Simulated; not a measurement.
## Slab bands of 1T-HfTe2, 2 layers

The cell holds 6 atoms: 4 Te and 2 Hf. Cell: a = 3.970 Å, b = 3.970 Å, c = 28.886 Å, α = 90.0°, β = 90.0°, γ = 120.0°. Regions: layer 1: 1T-HfTe2, 3 atoms (2 Te and 1 Hf); layer 2: 1T-HfTe2, 3 atoms (2 Te and 1 Hf). Vacuum lies along c.

- method: plane-wave DFT, LDA, built-in PAW (and 1 further level or step)
- program: unnamed code
- settings of one run: cutoff 420 eV, 12×12×1 k-mesh, smearing width 0.05 eV, surface 1T-HfTe2, 2 layers
- cost: 5 runs, 31 min in all on 4 threads of Arm Neoverse N1, shared host (the runs of this entry)
- notes: The program’s warnings: xc potential rough in thin density. The slab has an inversion centre, so with spin-orbit coupling every level stays doubly degenerate, and a Rashba splitting of one face can’t be read off as a split pair. The in-plane lattice is held at a typed value, so part of the relaxation answers the strain against the functional’s own lattice constant. Image-potential states are missing at this level, since the potential falls off too fast in the vacuum.
- work function: 5.07 eV
- level with weight on the outer layers nearest the Fermi level at the zone centre: 0.818 eV
- level with weight on the outer layers nearest the Fermi level at K: 1.33 eV
- level with weight on the outer layers nearest the Fermi level at M: -0.0216 eV

8 levels at the symmetry points, from 3 eV under the Fermi level to 2.0 eV over it, pass the bound for weight on the outer layers; the nearest lies at -0.02 eV at M. In a stack or overlayer this thin such levels are confined to a layer and are no surface states in the usual sense. Levels are listed where the outer two layers of both faces together hold 0.3 more of the projected weight than an even spread would give them (0.9 at most); these levels are without spin-orbit coupling; free-electron-like surface states are only partly caught by such projections, and levels that are merely confined by the slab can pass too.

[Hosts, paths, dates, database ids (printed as entryN), source tags and the programs' standing remarks are cut or masked in the printed files.]

[Maps of the electrostatic potential energy from the program leave out the sawtooth potential of an applied field or a dipole correction, so their vacuum need not be flat; planar profiles and work functions include it.]
